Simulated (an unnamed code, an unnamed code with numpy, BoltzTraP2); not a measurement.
# Band extrema and thermoelectric coefficients of CaCeS3 (invented, perovskite type), part 4 of 4

Aim: where do the bands of CaCeS3 (invented, perovskite type) have their extrema, how heavy are electrons and holes, and what Seebeck coefficient follows?

unnamed code; DFT PBEsol, scalar-relativistic, plane waves, PAW.

So far, gap on the ground-state mesh (eV): step 2 (a first look on a coarse mesh) 0.703; step 3 (relaxation) 0.963; step 6 (bands over the whole zone) 0.963; step 7 (effective masses) 0.963.

## (9) BoltzTraP2 (continued)

Resolved: 1.6 or more steps of the interpolation mesh to the thermal or Fermi wavevector, and some 400 points in the thermal shell; interpolated between the rows of .condtens and .halltens to the stated doping; x, y and z agree. Transport, by row:

```csv
T (K),"doping (cm^-3, + holes)",mu - E_VBM (eV),S x (uV/K),sigma/tau x (1/(Ω m s)),kappa_e/tau x (W/(m K s)),"R_H xyz, B along z (cm³/C)",resolved by the mesh
250,-1.00e21,1.053,-88.6,3.94e18,2.75e13,-0.00955,yes
250,-3.00e20,1.01,-127.9,1.92e18,1.05e13,-0.0267,yes
250,-1.00e20,0.9763,-194.5,7.95e17,3.83e12,-0.0749,yes
250,-3.00e19,0.9455,-286.5,2.60e17,1.18e12,-0.244,yes
250,-1.00e19,0.9203,-377.4,8.91e16,3.99e11,-0.727,yes
250,-1.00e18,0.8699,-574,9.02e15,3.98e10,-7.25,yes
250,1.00e18,0.0902,585.5,3.84e16,1.80e11,5.6,yes
250,1.00e19,0.0397,388.1,3.84e17,1.82e12,0.559,yes
250,3.00e19,0.0139,295.6,1.15e18,5.52e12,0.186,yes
250,1.00e20,-0.0188,200,3.77e18,1.89e13,0.0556,yes
250,3.00e20,-0.0592,128.5,1.08e19,5.69e13,0.0183,no
250,1.00e21,-0.1332,64.8,3.38e19,1.82e14,0.00524,yes
500,-1.00e21,0.9903,-246.9,2.39e18,3.65e13,-0.0169,yes
500,-3.00e20,0.9345,-319.9,8.47e17,1.27e13,-0.0524,yes
500,-1.00e20,0.8857,-403.4,3.01e17,4.45e12,-0.153,yes
500,-3.00e19,0.8332,-502.8,9.26e16,1.36e12,-0.505,yes
500,-1.00e19,0.7857,-596.2,3.11e16,4.55e11,-1.51,yes
500,-1.00e18,0.6864,-793.4,3.12e15,4.67e10,-15.1,yes
500,1.00e18,0.2307,679.4,3.56e16,3.07e11,5.46,yes
500,1.00e19,0.1309,481.4,3.56e17,3.07e12,0.546,yes
500,3.00e19,0.0823,387.5,1.07e18,9.23e12,0.182,yes
500,1.00e20,0.0261,286.5,3.52e18,3.08e13,0.0544,yes
500,3.00e20,-0.0332,198.6,1.04e19,9.21e13,0.0179,yes
500,1.00e21,-0.1251,110.3,3.31e19,3.11e14,0.00524,yes
750,-1.00e21,0.9154,-346.7,1.83e18,3.08e13,-0.0212,yes
750,-3.00e20,0.8356,-441.1,5.73e17,1.00e13,-0.0692,yes
750,-1.00e20,0.764,-532,1.94e17,3.62e12,-0.206,yes
750,-3.00e19,0.686,-625.4,5.88e16,1.80e12,-0.66,yes
750,-1.00e19,0.6151,-642.4,2.06e16,2.58e12,-1.41,yes
750,-1.00e18,0.4801,445.9,1.06e16,4.47e12,12.4,yes
750,1.00e18,0.374,688.2,4.26e16,1.58e12,4.21,yes
750,1.00e19,0.2386,527.6,3.40e17,4.19e12,0.535,yes
750,3.00e19,0.1667,433.8,1.02e18,1.22e13,0.179,yes
750,1.00e20,0.0853,331.2,3.37e18,4.06e13,0.0535,yes
750,3.00e20,0.0041,239.3,9.99e18,1.22e14,0.0177,yes
750,1.00e21,-0.1093,143.1,3.21e19,4.22e14,0.00522,yes
```

## (10) Transport again, with the gap or the interpolation changed

Another number of star functions tests whether the interpolation has settled.

This step: DFT PBEsol, scalar-relativistic, plane waves, PAW (unnamed code with numpy post-processing).

Numbers from this step:

```
hole density-of-states mass at 300 K : 2.38 m_e, all valleys
```

Mean of the diagonal. The Seebeck coefficient by n-type doping:

```csv
n-type doping (cm^-3),300 K (μV/K),600 K (μV/K),900 K (μV/K)
1.0e17,-815,448,579
1.0e18,-617,-788,565
3.0e18,-522,-760,502
1.0e19,-420,-664,94.3
3.0e19,-328,-571,-463
1.0e20,-235,-469,-549
3.0e20,-164,-381,-475
1.0e21,-120,-296,-378
```

Mean of the diagonal. Table of Seebeck coefficient by p-type doping:

| p-type doping (cm^-3) | 300 K (μV/K) | 600 K (μV/K) | 900 K (μV/K) |
| --- | --- | --- | --- |
| 1.0e17 | 812 | 858 | 581 |
| 1.0e18 | 613 | 701 | 587 |
| 3.0e18 | 519 | 606 | 585 |
| 1.0e19 | 416 | 503 | 536 |
| 3.0e19 | 323 | 409 | 452 |
| 1.0e20 | 225 | 307 | 350 |
| 3.0e20 | 146 | 216 | 257 |
| 1.0e21 | 73.3 | 124 | 160 |

The hot, lightly doped rows show conduction by both carriers. Its onset is set by the gap, which a semilocal level does not get right.

Settings: bands on 10×10×10 points, 104 star functions (1 a point), sums on 40×40×40; no shift of the gap.

For p-type 1e18 cm⁻³ at 900 K the Seebeck coefficient goes from 588 to 587 µV/K.

## (11) Results

```yaml
gap: 0.963 eV, direct
valence_band_maximum: R
conduction_band_minimum: R
electron_masses_m: 1.88, 1.88, 1.88
hole_masses_along_100_from_the_top_branch_down_m: 6.53, 0.353, 0.353
hole_masses_along_111_from_the_top_branch_down_m: 0.813, 0.437, 0.437
seebeck_coefficient_at_300_k_n_type_1e19_cm_minus3_x_y_z: -419, -419, -419 µV/K
seebeck_coefficient_at_300_k_p_type_1e19_cm_minus3_x_y_z: 416, 416, 416 µV/K
```

What this shows: CaCeS3 (invented, perovskite type) has a direct gap of 0.96 eV at this level, from R to R, with conductivity masses of 1.9 mₑ (from the curvature) for electrons and 0.76 mₑ (thermal average) for holes. The thermal electron mass at 300 K is 3.8 mₑ, far from the curvature value, so the band is not a simple parabola over kT or further valleys take part. The conduction valley is nearly isotropic. The valence top is 3-fold degenerate, so holes have several branches whose masses depend on direction. Spin–orbit coupling, left out here, would split a branch off, which lowers the hole density of states and the p-type Seebeck coefficient. At 1e20 cm⁻³ and 300 K the power factor over τ is larger for holes, by a factor of 5.2; equal relaxation times are assumed, which favours heavy bands. At low doping and high temperature, carriers excited across this gap cut the Seebeck coefficient and raise the Lorenz number. Between 1e17 and 1e18 cm⁻³ the Seebeck coefficient of holes falls by 198 µV/K, the (k/e) ln 10 = 198 µV/K a decade of a non-degenerate gas. Semilocal functionals usually give gaps that are too small, and light masses that are too light along with them. Spin–orbit coupling is left out, which can shift and split bands of the heavier elements. The run has no spin, although the cell holds d or f elements that can carry moments. The structure was built on a prototype and is not known to exist; its stability against other structures was not tested. A zone-centre mode is imaginary: this structure is unstable and would distort.

Wall times in the study that this comes from, which may hold more runs than are used here (PBEsol, CaCeS3, 5 atoms), all on 4 threads of Arm Neoverse V2, shared host:

| program | run | k-mesh | cutoff | dense mesh | wall time |
| --- | --- | --- | --- | --- | --- |
| unnamed code | cell relaxation | 6×6×6 | 420 eV | – | 2.9 s |
| unnamed code | SCF, dense-mesh levels and bands, from a saved state | 6×6×6 | 420 eV | 10×10×10 | 4.2 s |
| BoltzTraP2 | BoltzTraP2 interpolation and integration | – | – | 10×10×10 | 4.1 s |

[Launcher and loader lines and one remark on files are left out of these logs.]

[Logs are printed without paths, hosts, clocks, repeated set-up lines and the standing remarks that a program may print on its own settings, such as how far it seeks lower states.]

[Hosts, paths, dates, database ids (printed as entryN), source tags and the programs' standing remarks are cut or masked in the printed files.]
